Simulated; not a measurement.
**VSi2As4 bilayer (AB) in a perpendicular field**

Aim: how the VSi2As4 bilayer (AB) screens a field along its normal, and what the field does to its bands. A positive field points along +c.

Program: an electronic-structure code. Level of theory: plane-wave DFT, PBE-D3(BJ), built-in PAW, in the first sound run; inputs show where later runs differ. Results are calculated unless marked as measured.

## Step 1: Set-up

The cell holds 14 atoms: 8 As, 4 Si and 2 V. Cell: a = 3.630 Å, b = 3.630 Å, c = 72.557 Å, α = 90.0°, β = 90.0°, γ = 120.0°. Regions: layer 1: VSi2As4, 7 atoms (4 As, 2 Si and 1 V); layer 2: VSi2As4, 7 atoms (4 As, 2 Si and 1 V). Vacuum lies along c.

## Step 2: Relaxing the slab

The starting cell is a guess, so the in-plane lattice and the atoms are relaxed first, with the slab cut off from its images along the normal.

The input, input.yaml:

```yaml
crystal:
  lattice:
    - [3.63, 0.0, 0.0]
    - [-1.815, 3.1436722157, 0.0]
    - [0.0, 0.0, 72.5574047019]
  atoms:
    - { symbol: As, position: [0.0, 0.0, 0.3569587433] }
    - { symbol: Si, position: [0.3333333333, 0.6666666667, 0.3674603749] }
    - { symbol: As, position: [0.3333333333, 0.6666666667, 0.3981946605] }
    - { symbol: V, position: [0.0, 0.0, 0.4181427285], spin: 1.0 }
    - { symbol: As, position: [0.3333333333, 0.6666666667, 0.4380907966] }
    - { symbol: Si, position: [0.3333333333, 0.6666666667, 0.4688250822] }
    - { symbol: As, position: [0.0, 0.0, 0.4793267137] }
    - { symbol: As, position: [0.3333333333, 0.6666666667, 0.5206732863] }
    - { symbol: Si, position: [0.6666666667, 0.3333333333, 0.5311749178] }
    - { symbol: As, position: [0.6666666667, 0.3333333333, 0.5619092034] }
    - { symbol: V, position: [0.3333333333, 0.6666666667, 0.5818572715], spin: -1.0 }
    - { symbol: As, position: [0.6666666667, 0.3333333333, 0.6018053395] }
    - { symbol: Si, position: [0.6666666667, 0.3333333333, 0.6325396251] }
    - { symbol: As, position: [0.3333333333, 0.6666666667, 0.6430412567] }
  periodic: [true, true, false]
magnetization:
  spin_polarized: true
kpoints:
  mp_grid: { grid: [12, 12, 1] }
hamiltonian:
  xc: pbe
  dispersion: d3bj
scf:
  occupations: { method: fermi_dirac, width: 0.05 }
  convergence: { dr2_threshold: 1.0e-09 }
relax:
  f_tol: 0.004
  max_steps: 90
  cell: {}
output:
  write_potential: true
  write_density: true
  volumetric_format: npy
```

Command:

```
$ dft run input.yaml --threads 4 --pin off --max-ram 12288MiB --backend cpu --events-out ev --progress --plain --runs-dir out
```

Numbers of over 12 decimals in the logs are rounded to 6 here.

The log of the run:

```text
Warning: relax.cell: scf.convergence.dr2_threshold = 1e-9 eV is looser than the 1.47988736238e-10 eV advised for a relaxation that steers and ends on the stress (1e-10 eV for each atom of the cell: 14, times the square of relax.cell.stress_2d_tol = 0.05 N/m over 30.8 Å (the atoms' height at the walk's start and 5 Å past either face), 1.626e-2 GPa, over a crystal's default 0.05). What an SCF threshold leaves in a stress goes as its square root, and in the free energy as the threshold itself, and one threshold admits the most on a small cell: [figures from the program's tests cut] Set scf.convergence.dr2_threshold to 1.47988736238e-10 eV or tighter. [rest of the remark cut]
Engine: dft, aarch64-unknown-linux-gnu
Pseudopotentials: kind: paw
Pseudopotential: As, paw, valence charge 15, recommended cutoff 420 eV (normal), As.paw
Pseudopotential: Si, paw, valence charge 4, recommended cutoff 420 eV (normal), Si.paw
Pseudopotential: V, paw, valence charge 13, recommended cutoff 420 eV (normal), V.paw
Functional definition: PBE
  parameter kappa = 0.804
  parameter beta = 0.066725
  exchange = pbe_x(kappa = kappa, mu = beta*pi^2/3)
  correlation = pbe_c(beta = beta)
Crystal: 14 atoms, lattice volume = 827.991 Å³
Basis set: ecut = 420 eV, 15975 PW (Γ), exchange–correlation on 50×50×972 points (8 copies of the dense FFT grid, shifted against one another)
Bands: 99, of which v1, the nominal top of the filled ones, is band 81 counted from 1 (80 counted from 0)
Symmetry: 6 space group operations
Space group: P3m1 (ITA 156), of the structure as read, at distance tolerance 9.4e-5 Å
Magnetic group: BNS 156.49 (UNI 1279), of the structure as read, at distance tolerance 9.4e-5 Å
k-points: 19 of 144 (time reversal used)
Non-local potential: As, projectors of the file, l = 0: 2, l = 1: 2, l = 2: 3, l = 3: 1
Non-local potential: Si, projectors of the file, l = 0: 2, l = 1: 2, l = 2: 2
Non-local potential: V, projectors of the file, l = 0: 3, l = 1: 2, l = 2: 3, l = 3: 1
PAW form: soft (Blöchl's): semilocal exchange-correlation on the pseudo side does not see the compensation charge
PAW one-centre angular grid: As, 590 points (default); XC on 64 Gauss nodes
PAW one-centre angular grid: Si, 110 points (default); XC on 64 Gauss nodes
PAW one-centre angular grid: V, 590 points (default); XC on 64 Gauss nodes
Initial density: superposition of atomic densities (neutral atoms: chi_scale 0, normalization atom)
Starting moments: Σ|m| = 2 μB on 2 of 14 sites
Starting magnetic order: compensated ferrimagnet; no operation exchanges its spin sublattices
Initial wavefunctions: pseudopotential atomic-orbital guess
Functional: x = pbe(κ = 0.804, μ = 0.219515), c = pbe(β = 0.066725)
SCF iter   1: F=—  HF=-47222.809471 eV  |F-HF|=—  |Δ(HF+E_count)|=         —  Δρ=1.32e-2 (↑1.32e-2 ↓1.32e-2)  dr2=8.40e0  dr2_m=5.35e-2  M=0.012 μB ∫|m|=2.134 μB  β_m=0.30  ethr=3.10e-3  ⟨swp⟩=10.2  Hψ=18319  notcnv=0  defer=123
Mixer restart at iter 1: flushing history
preconditioner: auto → LDOS  [metal: Δε(μ)=0.039 eV  Ē_g=8.283 eV  σ=0.050 eV  W_gap=0.19  n_scr=126 (ndim 8)  ℏωp=10.5 eV  f_vac=0.661  D(μ)=3.28/eV (n_scr^D=18)]
spin=Collinear: LDOS preconditioning applied to the charge; magnetization (m = ρ↑ − ρ↓) channel mixes plain (no charge-response kernel on spin).
SCF iter   2: F=—  HF=-47221.384962 eV  |F-HF|=—  |Δ(HF+E_count)|=    1.42e0  Δρ=8.29e-3 (↑8.28e-3 ↓8.29e-3)  dr2=2.22e0  dr2_m=2.62e-2  M=0.009 μB ∫|m|=2.225 μB  β_m=0.47  ethr=3.10e-3  ⟨swp⟩=3.2  Hψ=6192  notcnv=0  defer=330
SCF iter   3: F=—  HF=-47221.202168 eV  |F-HF|=—  |Δ(HF+E_count)|=   1.83e-1  Δρ=2.59e-3 (↑2.59e-3 ↓2.57e-3)  dr2=1.80e-1  dr2_m=5.42e-3  M=-0.002 μB ∫|m|=2.348 μB  β_m=0.53  ethr=1.37e-3  ⟨swp⟩=3.3  Hψ=5513  notcnv=0  defer=330
SCF iter   4: F=—  HF=-47221.225835 eV  |F-HF|=—  |Δ(HF+E_count)|=         —  Δρ=1.11e-3 (↑1.11e-3 ↓1.03e-3)  dr2=7.99e-3  dr2_m=6.77e-3  M=-0.009 μB ∫|m|=2.538 μB  β_m=0.53  ethr=1.11e-4  ⟨swp⟩=4.5  Hψ=8808  notcnv=0  defer=263
SCF iter   5: F=—  HF=-47221.234471 eV  |F-HF|=—  |Δ(HF+E_count)|=   8.64e-3  Δρ=6.41e-4 (↑6.01e-4 ↓6.41e-4)  dr2=2.33e-3  dr2_m=2.58e-3  M=-0.011 μB ∫|m|=2.583 μB  β_m=0.72  ethr=4.93e-6  ⟨swp⟩=3.0  Hψ=8387  notcnv=0  defer=263
SCF iter   6: F=—  HF=-47221.236879 eV  |F-HF|=—  |Δ(HF+E_count)|=   2.41e-3  Δρ=3.69e-4 (↑3.69e-4 ↓2.68e-4)  dr2=6.40e-3  dr2_m=5.95e-4  M=-0.009 μB ∫|m|=2.618 μB  β_m=0.69  ethr=1.44e-6  ⟨swp⟩=3.4  Hψ=8117  notcnv=0  defer=263
SCF iter   7: F=—  HF=-47221.236369 eV  |F-HF|=—  |Δ(HF+E_count)|=         —  Δρ=1.08e-4 (↑8.86e-5 ↓1.08e-4)  dr2=6.92e-4  dr2_m=4.68e-5  M=-0.011 μB ∫|m|=2.648 μB  β_m=0.69  ethr=1.44e-6  ⟨swp⟩=3.2  Hψ=7472  notcnv=0  defer=263
SCF iter   8: F=—  HF=-47221.236291 eV  |F-HF|=—  |Δ(HF+E_count)|=   7.82e-5  Δρ=5.17e-5 (↑4.91e-5 ↓5.17e-5)  dr2=3.27e-4  dr2_m=2.69e-6  M=-0.010 μB ∫|m|=2.658 μB  β_m=0.58  ethr=4.27e-7  ⟨swp⟩=3.1  Hψ=6497  notcnv=0  defer=263
SCF iter   9: F=—  HF=-47221.236301 eV  |F-HF|=—  |Δ(HF+E_count)|=   1.02e-5  Δρ=1.87e-5 (↑1.87e-5 ↓1.85e-5)  dr2=1.68e-5  dr2_m=6.29e-7  M=-0.011 μB ∫|m|=2.657 μB  β_m=0.66  ethr=2.02e-7  ⟨swp⟩=3.0  Hψ=5489  notcnv=0  defer=263
SCF iter  10: F=—  HF=-47221.236309 eV  |F-HF|=—  |Δ(HF+E_count)|=   7.75e-6  Δρ=9.79e-6 (↑9.79e-6 ↓8.85e-6)  dr2=1.02e-5  dr2_m=3.22e-7  M=-0.010 μB ∫|m|=2.657 μB  β_m=0.57  ethr=1.04e-8  ⟨swp⟩=3.5  Hψ=7953  notcnv=0  defer=263
SCF iter  11: F=—  HF=-47221.236309 eV  |F-HF|=—  |Δ(HF+E_count)|=   6.64e-7  Δρ=3.00e-6 (↑2.72e-6 ↓3.00e-6)  dr2=4.92e-7  dr2_m=4.44e-8  M=-0.011 μB ∫|m|=2.658 μB  β_m=0.54  ethr=6.28e-9  ⟨swp⟩=3.0  Hψ=5736  notcnv=0  defer=263
SCF iter  12: F=—  HF=-47221.236309 eV  |F-HF|=—  |Δ(HF+E_count)|=   8.61e-8  Δρ=1.23e-6 (↑1.23e-6 ↓1.21e-6)  dr2=6.47e-8  dr2_m=7.56e-9  M=-0.011 μB ∫|m|=2.658 μB  β_m=0.57  ethr=3.04e-10  ⟨swp⟩=3.8  Hψ=7729  notcnv=0  defer=263
SCF iter  13: F=—  HF=-47221.236310 eV  |F-HF|=—  |Δ(HF+E_count)|=   1.99e-8  Δρ=5.20e-7 (↑5.20e-7 ↓4.33e-7)  dr2=5.51e-9  dr2_m=1.13e-9  M=-0.011 μB ∫|m|=2.658 μB  β_m=0.56  ethr=3.99e-11  ⟨swp⟩=3.1  Hψ=7156  notcnv=0  defer=263
SCF iter  14: F=—  HF=-47221.236310 eV  |F-HF|=—  |Δ(HF+E_count)|=   4.60e-9  Δρ=2.17e-7 (↑1.95e-7 ↓2.17e-7)  dr2=7.95e-10  dr2_m=2.28e-10  M=-0.011 μB ∫|m|=2.658 μB  β_m=0.67  ethr=3.40e-12  ⟨swp⟩=3.0  Hψ=7942  notcnv=0  defer=263
SCF iter  15: F=-47221.236310 eV  HF=-47221.236310 eV  |F-HF|=4.42e-9  |Δ(HF+E_count)|=   4.61e-9  Δρ=1.04e-7 (↑1.04e-7 ↓8.68e-8)  dr2=3.25e-10  dr2_m=1.91e-11  M=-0.011 μB ∫|m|=2.658 μB  ethr=1.00e-12  ⟨swp⟩=7.9  Hψ=25627  notcnv=0
[...]
spin=Collinear: LDOS preconditioning applied to the charge; magnetization (m = ρ↑ − ρ↓) channel mixes plain (no charge-response kernel on spin).
SCF iter   2: F=—  HF=-47223.982964 eV  |F-HF|=—  |Δ(HF+E_count)|=   2.62e-4  Δρ=3.55e-6 (↑3.54e-6 ↓3.55e-6)  dr2=2.64e-7  dr2_m=1.95e-9  M=0.008 μB ∫|m|=2.414 μB  β_m=0.50  ethr=5.12e-10  ⟨swp⟩=4.6  Hψ=11195  notcnv=0
SCF iter   3: F=—  HF=-47223.982964 eV  |F-HF|=—  |Δ(HF+E_count)|=   5.53e-8  Δρ=1.48e-6 (↑1.48e-6 ↓1.47e-6)  dr2=5.09e-8  dr2_m=5.85e-10  M=0.008 μB ∫|m|=2.414 μB  β_m=0.55  ethr=1.63e-10  ⟨swp⟩=3.1  Hψ=7919  notcnv=0
SCF iter   4: F=—  HF=-47223.982964 eV  |F-HF|=—  |Δ(HF+E_count)|=   1.15e-7  Δρ=5.37e-7 (↑5.37e-7 ↓5.34e-7)  dr2=2.37e-8  dr2_m=5.12e-10  M=0.008 μB ∫|m|=2.414 μB  β_m=0.49  ethr=3.14e-11  ⟨swp⟩=3.2  Hψ=6280  notcnv=0
SCF iter   5: F=—  HF=-47223.982964 eV  |F-HF|=—  |Δ(HF+E_count)|=   2.89e-8  Δρ=3.48e-7 (↑3.47e-7 ↓3.48e-7)  dr2=2.96e-9  dr2_m=3.65e-10  M=0.008 μB ∫|m|=2.414 μB  β_m=0.56  ethr=1.47e-11  ⟨swp⟩=2.6  Hψ=5597  notcnv=0
SCF iter   6: F=—  HF=-47223.982964 eV  |F-HF|=—  |Δ(HF+E_count)|=   3.54e-8  Δρ=1.65e-7 (↑1.65e-7 ↓1.64e-7)  dr2=1.37e-9  dr2_m=9.77e-11  M=0.008 μB ∫|m|=2.414 μB  β_m=0.49  ethr=1.83e-12  ⟨swp⟩=3.1  Hψ=6053  notcnv=0
SCF iter   7: F=—  HF=-47223.982964 eV  |F-HF|=—  |Δ(HF+E_count)|=   7.85e-9  Δρ=7.13e-8 (↑7.13e-8 ↓7.00e-8)  dr2=7.99e-11  dr2_m=2.67e-11  M=0.008 μB ∫|m|=2.414 μB  β_m=0.54  ethr=1.00e-12  ⟨swp⟩=3.0  Hψ=5249  notcnv=0
SCF iter   8: F=-47223.982964 eV  HF=-47223.982964 eV  |F-HF|=1.39e-9  |Δ(HF+E_count)|=   2.11e-9  Δρ=3.23e-8 (↑3.23e-8 ↓2.65e-8)  dr2=2.99e-11  dr2_m=4.59e-12  M=0.008 μB ∫|m|=2.414 μB  ethr=1.00e-12  ⟨swp⟩=11.2  Hψ=25180  notcnv=0
SCF 10 converged in 8 iterations: F = -47223.982964 eV  dr2 = 2.99e-11
relax step  10: F+E_penalty+E_count = -47223.98296445 eV  Δ(F+E_penalty+E_count) = +1.094e-3 eV  max|allowed force component| = 3.128e-3 eV/Å  Δτ_max = 0.0000 Å  P = -0.008 N/m  Ω = 806.610 Å³  fix = [c, alpha, beta]  reactions: c -0.000 N/m  stress off target by 8.11e-3 N/m on what of the cell is left free  SCF on the basis re-selected at this cell (its energy is not comparable with the rows above)  (8 SCF iters)
basis re-selected at this cell: Δ(F+E_penalty+E_count) = +1.094e-3 eV, ΔP = -0.012 N/m vs the last step (what re-selecting the basis moved, of the pressure what is left beyond the Pulay correction that the steps carried, after the strain that the cell walked since its last selection, with what the two solves' SCF thresholds leave and, on support functions, any second-order correction that the steps lacked; it is no measure of the basis error at this ecutwfc). The dense FFT grid was sized anew with the basis: this SCF ran on 24×24×486 points, the steps before it on 25×25×486, so part of this shift can come from that change (see relax.cell in the input reference). [rest of the remark cut]
WARN: The output density's exchange-correlation potential varies sharply where the density is thin. Do not read a vacuum level from v_tot or v_xc, or from such a field of the output density. On a cell that repeats whose density bears no net charge and no dipole along the vacuum's axis use v_es (v_loc + v_h of the components); under efield.dipole_correction with no amplitude use v_es + v_field, which holds any externa [...]
SCF converged after 8 iterations
Magnetization: 0.0079 μB (81.0039 up, 80.9961 down)
Absolute magnetization: 2.4069 μB (∫|ρ↑−ρ↓|, with the PAW one-centre terms)
Spin contamination: 0.9414 ħ² per cell (⟨S²⟩ above its minimum at these occupations)
Per-site moments (μB) at R_I (Å): [(-0.000193783, 0.970963), (0.00841696, 0.968060), (-0.040264, 0.968060), (0.828368, 1.037439), (-0.039922, 0.967112), (0.00839365, 0.967112), (4.645675161030395e-5, 0.970918), (0.000862953, 0.970396), (-0.00804817, 0.967898), (0.039765, 0.967898), (-0.822421, 1.037557), (0.039853, 0.968130), (-0.00829851, 0.968130), (0.000208748, 0.970973)]
Free energy (F): -47223.982964 eV
Harris-Foulkes:  -47223.982964 eV  (|F-HF|=1.39e-9)
Internal energy: -47223.967543 eV  (E = F + TS)
E sigma→0 (E₀):  -47223.975254 eV
Entropy (-TS):   -0.015422 eV (-1.102 meV/atom)
Fermi energy:    -4.966217 eV
--- Per-component energies (eV) ---
  E_band       = -4659.089207
  E_kinetic    = 1664.494997
  E_local      = -2113567.502889  (includes V_loc(G=0)·N_el)
  E_nonlocal   = -5350.225439
  E_hartree    = 1056150.149803
  E_xc         = -1118.037182
  E_vxc        = -1155.213322  (∫ρ·V_xc dr)
  E_paw        = -18959.257429  (= ΣΔE_a)
  E_vpaw       = 1449.057303  (= ΣTr[D̂ρ^β])
  E_aug_tail   = 0.000634  (compensation charges beyond the density's cutoff)
  E_ewald      = 1033961.683100
  E_disp       = -5.273136  (pairwise vdW)
  E_smearing   = -0.015422  (= −TS)
  E_closure    = -0.000000  (closes the sum)
  Σ components = -47223.982964   (vs F -47223.982964, Δ=0.00e0)
--- Forces (eV/Å), atoms counted from 1 ---
  atom   1  As    -0.00000000    -0.00000000    -0.00201479
  atom   2  Si     0.00000000     0.00000000     0.00033111
  atom   3  As     0.00000000    -0.00000000     0.00312824
  atom   4  V      0.00000000    -0.00000000    -0.00080941
  atom   5  As     0.00000000    -0.00000000    -0.00216266
  atom   6  Si     0.00000000     0.00000000     0.00054245
  atom   7  As     0.00000000    -0.00000000     0.00050069
  atom   8  As     0.00000000    -0.00000000    -0.00002682
  atom   9  Si     0.00000000     0.00000000    -0.00093934
  atom  10  As     0.00000000    -0.00000000     0.00190685
  atom  11  V      0.00000000    -0.00000000     0.00083601
  atom  12  As     0.00000000    -0.00000000    -0.00285111
  atom  13  Si    -0.00000000     0.00000000    -0.00043153
  atom  14  As     0.00000000    -0.00000000     0.00199026
  max |Σ_I F_I| component: 4.57e-8 eV/Å
--- 2D stress c σ (N/m, compression-positive) ---
       -0.008113       0.000000      -0.000000
        0.000000      -0.008113      -0.000000
       -0.000000      -0.000000      -0.000000
  P = ½ c Tr σ = -0.0081 N/m
--- Band table (eV; the first three rows and the last of 38) ---
  k-point 0 ↑: bands = [... 77 lower, -5.3097, -5.0722, -5.0722, -4.9673, -4.0928, -2.2749, -2.2749, -2.2617, ... 14 higher]
  k-point 1 ↑: bands = [... 77 lower, -5.4231, -5.2236, -5.1813, -4.9856, -4.1093, -2.6160, -2.5962, -2.4952, ... 14 higher]
  k-point 2 ↑: bands = [... 77 lower, -5.6798, -5.5327, -5.4411, -5.1535, -4.2621, -3.2105, -3.1175, -2.9060, ... 14 higher]
  k-point 18 ↓: bands = [... 77 lower, -6.6111, -5.9250, -5.9115, -4.9835, -4.6493, -4.2643, -4.0846, -3.5079, ... 14 higher]
  the weakly bound empty levels are not read free of the cell's end (no_gap_told)
--- Relaxed structure (9 steps of the walk, 9 accepted, 1 SCFs on fresh bases) ---
  F+E_penalty+E_count = -47223.98296445 eV   max|allowed force component| = 3.128e-3 eV/Å   (the final SCF, on the basis selected at the relaxed cell)
  cell:  # Å, volume = 806.6103 Å³
    - [3.582826, 0, 0]
    - [-1.791413, 3.102818, 0]
    - [0, 0, 72.5574047019]
  atoms:
    - { symbol: As, position: [-7.725216512476352e-17, 1.9825411154136045e-17, 0.344251] }
    - { symbol: Si, position: [0.333333, 0.666667, 0.359732] }
    - { symbol: As, position: [0.333333, 0.666667, 0.392076] }
    - { symbol: V, position: [-5.820617221112911e-17, 1.9825411154136052e-17, 0.411872] }
    - { symbol: As, position: [0.333333, 0.666667, 0.431587] }
    - { symbol: Si, position: [0.333333, 0.666667, 0.463900] }
    - { symbol: As, position: [-3.9500211844884637e-17, 1.9825411154136055e-17, 0.479378] }
    - { symbol: As, position: [0.333333, 0.666667, 0.520634] }
    - { symbol: Si, position: [0.666667, 0.333333, 0.536076] }
    - { symbol: As, position: [0.666667, 0.333333, 0.568414] }
    - { symbol: V, position: [0.333333, 0.666667, 0.588137] }
    - { symbol: As, position: [0.666667, 0.333333, 0.607923] }
    - { symbol: Si, position: [0.666667, 0.333333, 0.640270] }
    - { symbol: As, position: [0.333333, 0.666667, 0.655751] }
```

It took 26 min on 4 threads of Arm Neoverse V1, shared host; peak memory 3.4 GiB.

Step by step:

```
step  energy less that of the first step (eV)  largest force component (eV/Å)  volume (Å³)
   1                                   0.0000                          3.1819       827.99
   2                                  -2.1161                          1.2891       823.58
   3                                  -2.4875                          0.3657       814.51
   4                                  -2.6492                          0.1714       814.85
   5                                  -2.7302                          0.0651       811.68
   6                                  -2.7456                          0.0388       805.44
   7                                  -2.7472                          0.0523       807.15
   8                                  -2.7477                          0.0116       806.65
   9                                  -2.7477                          0.0032       806.61
 10*                                  -2.7467                          0.0031       806.61
```

Relaxation steps marked * repeat the geometry before them on a plane-wave basis chosen anew for their cell, so energy and pressure can jump there.

Forces are held to the 6 operations that the run works with; a distortion that breaks them can't arise in this run.

```
cell as run  before  after  change
      a (Å)   3.630  3.583  -1.3 %
      b (Å)   3.630  3.583  -1.3 %
```

The atoms that moved most (Å, along periodic axes as changes of fractional coordinates times the final cell, across vacuum about the mean position):

```
atom     dx     dy      dz  length
As14  0.000  0.000   0.922   0.922
 As1  0.000  0.000  -0.922   0.922
Si13  0.000  0.000   0.561   0.561
 Si2  0.000  0.000  -0.561   0.561
As10  0.000  0.000   0.472   0.472
 As5  0.000  0.000  -0.472   0.472
 V11  0.000  0.000   0.456   0.456
  V4  0.000  0.000  -0.455   0.455
```

Final coordinates:

```cif
data_structure
_symmetry_space_group_name_H-M 'P 1'
_symmetry_Int_Tables_number 1
_cell_length_a 3.5828
_cell_length_b 3.5828
_cell_length_c 72.5574
_cell_angle_alpha 90.000
_cell_angle_beta 90.000
_cell_angle_gamma 120.000
_cell_volume 806.61
loop_
_atom_site_label
_atom_site_type_symbol
_atom_site_fract_x
_atom_site_fract_y
_atom_site_fract_z
_atom_site_occupancy
As1 As 0.00000 0.00000 0.34425 1
Si2 Si 0.33333 0.66667 0.35973 1
As3 As 0.33333 0.66667 0.39208 1
V4 V 0.00000 0.00000 0.41187 1
As5 As 0.33333 0.66667 0.43159 1
Si6 Si 0.33333 0.66667 0.46390 1
As7 As 0.00000 0.00000 0.47938 1
As8 As 0.33333 0.66667 0.52063 1
Si9 Si 0.66667 0.33333 0.53608 1
As10 As 0.66667 0.33333 0.56841 1
V11 V 0.33333 0.66667 0.58814 1
As12 As 0.66667 0.33333 0.60792 1
Si13 Si 0.66667 0.33333 0.64027 1
As14 As 0.33333 0.66667 0.65575 1
```

This step gave:

- energy at zero smearing: -47223.9753 eV
- total moment: 0.007871 μB

Site moment by atom:

```
atom  site moment (μB)
 As1             0.000
 Si2             0.008
 As3            -0.040
  V4             0.828
 As5            -0.040
 Si6             0.008
 As7             0.000
 As8             0.001
 Si9            -0.008
As10             0.040
 V11            -0.822
As12             0.040
Si13            -0.008
As14             0.000
```

The lattice constant a goes from 3.630 to 3.583 Å.

(Part 1 of 3 ends here.)

[Logs are printed without paths, hosts, clocks, repeated set-up lines and the standing remarks that a program may print on its own settings, such as how far it seeks lower states.]

[Hosts, paths, dates, database ids (printed as entryN), source tags and the programs' standing remarks are cut or masked in the printed files.]

[Maps of the electrostatic potential energy from the program leave out the sawtooth potential of an applied field or a dipole correction, so their vacuum need not be flat; planar profiles and work functions include it.]
